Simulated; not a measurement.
# Offsets and T(E) for GaN/MgO, part 2 of 6

Wanted: offsets, T(E) and decay with thickness for GaN/MgO. The lead is GaN rock salt(001) and the layer set into it MgO rock salt(001), on a common net of side 3.019 Å (+0.0 % and +0.5 % against typed lattice constants near PBE's). Layer spacings come from each crystal relaxed along the normal on that net, and the joins take the mean spacing. The first steps treat the bulk crystals alone.

PBE DFT, plane waves, PAW files (the session's first sound run).

So far. Step 3 (The bulk crystal and its band edges, strain 0.0046 …): The searched edges give 4.41 eV, as on the mesh.

### 4. Relaxing along the normal, strain -0.0001, crystal GaN rock salt(001)

System of this step: GaN. The structure is cubic, space group Fm-3m (No. 225). Conventional cell: a = 4.270 Å, b = 4.270 Å, c = 4.270 Å, α = 90.00°, β = 90.00°, γ = 90.00°. N has 6 Ga at 2.13 to 2.14 Å nearest. Nearest to Ga lie 6 N at 2.13 to 2.14 Å. Farther neighbours and most contacts between anions are not listed.

The crystal is held to the common net and relaxed along the normal.

Input file input.yaml:

```yaml
crystal:
  lattice:
    - [3.019, 0.0, 0.0]
    - [0.0, 3.019, 0.0]
    - [0.0, 0.0, 4.2703424786]
  atoms:
    - { symbol: "N", position: [0.0, 0.0, 0.0] }
    - { symbol: Ga, position: [0.5, 0.5, 0.0] }
    - { symbol: "N", position: [0.5, 0.5, 0.5] }
    - { symbol: Ga, position: [0.0, 0.0, 0.5] }
kpoints:
  mp_grid: { grid: [8, 8, 6] }
scf:
  occupations: { method: fixed }
  max_iter: 120
hamiltonian:
  xc: pbe
output: {}
relax:
  f_tol: 0.01
  max_steps: 40
  cell: { fix: [a, b, angles] }
```

Command:

```console
$ dft run input.yaml --threads 4 --pin off --max-ram 10240MiB --backend cpu --events-out ev --progress --plain --runs-dir out
```

Numbers of over 12 decimals in the logs are rounded to 6 here.

The log of the run:

```text
[...]
Crystal: 4 atoms, lattice volume = 38.921 Å³
Basis set: ecut = 420 eV, 727 PW (Γ), exchange–correlation on 48×48×60 points (8 copies of the dense FFT grid, shifted against one another)
Bands: 22, of which v1, the nominal top of the filled ones, is band 18 counted from 1 (17 counted from 0)
Symmetry: 32 space group operations
[...]
k-points: 60 of 384
[...]
SCF iter   1: F=—  HF=-8333.924766 eV  |F-HF|=—  |Δ(HF+E_count)|=         —  Δρ=2.39e-3  dr2=7.57e-4  ethr=1.77e-3  ⟨swp⟩=4.3  Hψ=4721  notcnv=0  defer=79
[...]
SCF iter   6: F=-8333.924906 eV  HF=-8333.924906 eV  |F-HF|=1.33e-8  |Δ(HF+E_count)|=   3.82e-8  Δρ=5.46e-6  dr2=3.55e-9  ethr=1.18e-10  ⟨swp⟩=4.0  Hψ=4506  notcnv=0
SCF 1 converged in 6 iterations: F = -8333.924906 eV  dr2 = 3.55e-9
[...]
relax step   1: F+E_penalty+E_count = -8333.92490558 eV  Δ(F+E_penalty+E_count) = +0.000e0 eV  max|allowed force component| = 3.052e-29 eV/Å  Δτ_max = 0.0000 Å  P = -0.250 GPa  Ω = 38.921 Å³  fix = [a, b, alpha, beta, gamma]  reactions: a -0.231, b -0.231 GPa  (6 SCF iters, dr2 threshold 1.00e-7 eV, accepted)
Crystal: 4 atoms, lattice volume = 38.910 Å³
[...]
SCF iter   3: F=-8333.924968 eV  HF=-8333.924969 eV  |F-HF|=2.09e-9  |Δ(HF+E_count)|=   8.12e-8  Δρ=7.96e-6  dr2=1.45e-8  ethr=5.78e-10  ⟨swp⟩=4.0  Hψ=4252  notcnv=0
SCF 2 converged in 3 iterations: F = -8333.924968 eV  dr2 = 1.45e-8
relax step   2: F+E_penalty+E_count = -8333.92496850 eV  Δ(F+E_penalty+E_count) = -6.292e-5 eV  max|allowed force component| = 5.078e-30 eV/Å  Δτ_max = 0.0000 Å  P = -0.186 GPa  Ω = 38.910 Å³  energy of the carried Pulay correction = +4.529e-5 eV  fix = [a, b, alpha, beta, gamma]  reactions: a -0.183, b -0.183 GPa  (3 SCF iters, dr2 threshold 2.08e-7 eV, accepted)
Crystal: 4 atoms, lattice volume = 38.887 Å³
[...]
SCF iter   3: F=-8333.925071 eV  HF=-8333.925071 eV  |F-HF|=4.62e-10  |Δ(HF+E_count)|=   2.71e-7  Δρ=1.79e-5  dr2=7.02e-8  ethr=2.53e-10  ⟨swp⟩=3.0  Hψ=5296  notcnv=0
SCF 3 converged in 3 iterations: F = -8333.925071 eV  dr2 = 7.02e-8
relax step   3: F+E_penalty+E_count = -8333.92507067 eV  Δ(F+E_penalty+E_count) = -1.022e-4 eV  max|allowed force component| = 4.191e-30 eV/Å  Δτ_max = 0.0000 Å  P = -0.059 GPa  Ω = 38.887 Å³  energy of the carried Pulay correction = +1.338e-4 eV  fix = [a, b, alpha, beta, gamma]  reactions: a -0.089, b -0.089 GPa  (3 SCF iters, dr2 threshold 9.11e-8 eV, accepted)
[...]
SCF iter   5: F=-8333.924943 eV  HF=-8333.924943 eV  |F-HF|=0.00e0  |Δ(HF+E_count)|=  9.09e-12  Δρ=2.01e-7  dr2=6.57e-12  ethr=1.00e-12  ⟨swp⟩=4.0  Hψ=4707  notcnv=0
SCF 4 converged in 5 iterations: F = -8333.924943 eV  dr2 = 6.57e-12
relax step   4: F+E_penalty+E_count = -8333.92494309 eV  Δ(F+E_penalty+E_count) = +1.276e-4 eV  max|allowed force component| = 2.706e-30 eV/Å  Δτ_max = 0.0000 Å  P = -0.063 GPa  Ω = 38.887 Å³  fix = [a, b, alpha, beta, gamma]  reactions: a -0.091, b -0.091 GPa  stress off target by 6.72e-3 GPa on what of the cell is left free  SCF on the basis re-selected at this cell (its energy is not comparable with the rows above)  (5 SCF iters)
basis re-selected at this cell: Δ(F+E_penalty+E_count) = +1.276e-4 eV, ΔP = -0.004 GPa vs the last step (what re-selecting the basis moved, of the pressure what is left beyond the Pulay correction that the steps carried, after the strain that the cell walked since its last selection, with what the two solves' SCF thresholds leave and, on support functions, any second-order correction that the steps lacked; it is no m [...]
SCF converged after 5 iterations
Free energy (F): -8333.924943 eV
[...]
Internal energy: -8333.924943 eV  (E = F + TS)
E sigma→0 (E₀):  -8333.924943 eV
Fermi energy:    12.663177 eV
[...]
--- Stress (GPa, compression-positive) ---
       -0.091185       0.000000       0.000000
        0.000000      -0.091185       0.000000
        0.000000       0.000000      -0.006717
  P = ⅓ Tr σ = -0.0630 GPa (-0.630 kbar)
--- Relaxed structure (3 steps of the walk, 3 accepted, 1 SCFs on fresh bases) ---
[...]
cell:  # Å, volume = 38.8866 Å³
    - [3.019, 0.0, 0.0]
    - [0.0, 3.019, 0.0]
    - [0.0, 0.0, 4.266523]
  atoms:
    - { symbol: N, position: [0, 0, 0] }
    - { symbol: Ga, position: [0.5, 0.5, 0] }
    - { symbol: N, position: [0.5, 0.5, 0.500000] }
    - { symbol: Ga, position: [0, 0, 0.500000] }
```

Wall time 0.92 s (4 threads of AMD EPYC 9R45, shared host); peak memory 0.43 GiB; 3 s of CPU time.

Little changed from the start: no atom moved by 0.005 Å and no cell edge by 0.1 %.

Numbers from this step:

```
free energy  : -8333.9249 eV
Fermi energy : 12.66 eV
pressure     : -0.06303 GPa
```

### 5. The bulk crystal and its band edges, strain -0.0001, crystal GaN rock salt(001)

The band edges of the next crystal.

input.yaml: that of step 4 with these lines changed.

```diff
@@ -4,3 +4,3 @@
     - [0.0, 3.019, 0.0]
-    - [0.0, 0.0, 4.2703424786]
+    - [0.0, 0.0, 4.266523289]
   atoms:
@@ -12,2 +12,3 @@
   mp_grid: { grid: [8, 8, 6] }
+  band_path: { path: [VBM, CBM], npoints: 24 }
 scf:
@@ -17,6 +18,7 @@
   xc: pbe
-output: {}
-relax:
-  f_tol: 0.01
-  max_steps: 40
-  cell: { fix: [a, b, angles] }
+output:
+  eigenvalues: true
+checkpoint:
+  write: GaN.run
+  compress: false
+  write_wavefunctions: false
```

The log of the run:

```text
[...]
Crystal: 4 atoms, lattice volume = 38.887 Å³
Basis set: ecut = 420 eV, 727 PW (Γ)
Bands: 22, of which v1, the nominal top of the filled ones, is band 18 counted from 1 (17 counted from 0)
Symmetry: 32 space group operations
[...]
k-points: 60 of 384
[...]
SCF iter   1: F=—  HF=-8333.924771 eV  |F-HF|=—  |Δ(HF+E_count)|=         —  Δρ=2.38e-3  dr2=7.52e-4  ethr=1.77e-3  ⟨swp⟩=4.3  Hψ=4700  notcnv=0  defer=80
[...]
SCF iter   6: F=-8333.924942 eV  HF=-8333.924942 eV  |F-HF|=2.02e-8  |Δ(HF+E_count)|=   3.56e-8  Δρ=6.46e-6  dr2=5.61e-9  ethr=1.19e-10  ⟨swp⟩=4.0  Hψ=4117  notcnv=0
SCF 1 converged in 6 iterations: F = -8333.924942 eV  dr2 = 5.61e-9
[...]
SCF converged after 6 iterations
Free energy (F): -8333.924942 eV
[...]
Internal energy: -8333.924942 eV  (E = F + TS)
E sigma→0 (E₀):  -8333.924942 eV
Fermi energy:    12.663168 eV
[...]
--- Band table (eV; the first three rows and the last of 60) ---
  k-point 0: bands = [... 14 lower, 9.7270, 12.1765, 12.1831, 12.1831, 13.0727, 14.5601, 20.4384, 24.3010]
  k-point 1: bands = [... 14 lower, 9.8836, 11.3240, 12.0101, 12.0101, 13.5850, 15.5954, 20.6351, 23.8421]
  k-point 2: bands = [... 14 lower, 10.3168, 10.3168, 11.5448, 11.5448, 15.0928, 17.1332, 21.2283, 22.6650]
  k-point 59: bands = [... 14 lower, 7.4929, 7.4929, 8.1077, 8.1077, 17.5578, 17.5578, 22.2911, 22.2911]
```

It took 0.97 s on 4 threads; peak memory 0.41 GiB; 3.1 s of CPU time.

Numbers from this step:

```
gap on the k-mesh   : 0.4096 eV
gap on path         : 0.3988 eV, by band count; negative where bands overlap
edge places on path : 0, 0.7265 1/A along the path
```

The electronic bands at the labelled points (eV, zero at the Fermi level (highest filled level under fixed occupations); v1 is the highest filled band, c1 the lowest empty one):

```
  point     v4     v3     v2     v1    c1    c2    c3
    VBM  -3.51  -2.12  -1.58   0.01  5.05  5.66  8.09
halfway  -3.12  -2.35  -0.88  -0.27  2.01  3.58  8.39
    CBM  -2.94  -0.49  -0.48  -0.48  0.41  1.90  7.78
```

The electronic bands as a text plot (rows in eV, shown from -6.9 to 6.4 only; labels by their first letter):

```
    6.1 |
    5.6 |++++++
    5.0 |++++  +++++++
    4.5 |    ++++     +++++++
    3.9 |        +++++       +++++++
    3.4 |             ++++          +++++++
    2.8 |                 +++++            +++++++
    2.3 |                      +++++++            ++++++++++++
    1.7 |                             +++++                   +++
    1.1 |                                  +++++++++
    0.6 |                                           +++++++++++++
    0.0 |***************************
   -0.5 |                           *****************************
   -1.1 |               *****************       *********
   -1.6 |***************                   *****
   -2.2 |*************              *******
   -2.7 |             **************              ***************
   -3.3 |**********************************************
   -3.8 |        *******
   -4.4 | *******
   -5.0 |*
   -5.5 |
   -6.1 |**********************************
   -6.6 |                                  **********************
         V                                                      C
```

The searched edges give 0.399 eV, against 0.410 eV on the mesh.

[end of part 2 of 6]

[Logs are printed without paths, hosts, clocks, repeated set-up lines and the standing remarks that a program may print on its own settings, such as how far it seeks lower states.]

[Hosts, paths, dates, database ids (printed as entryN), source tags and the programs' standing remarks are cut or masked in the printed files.]
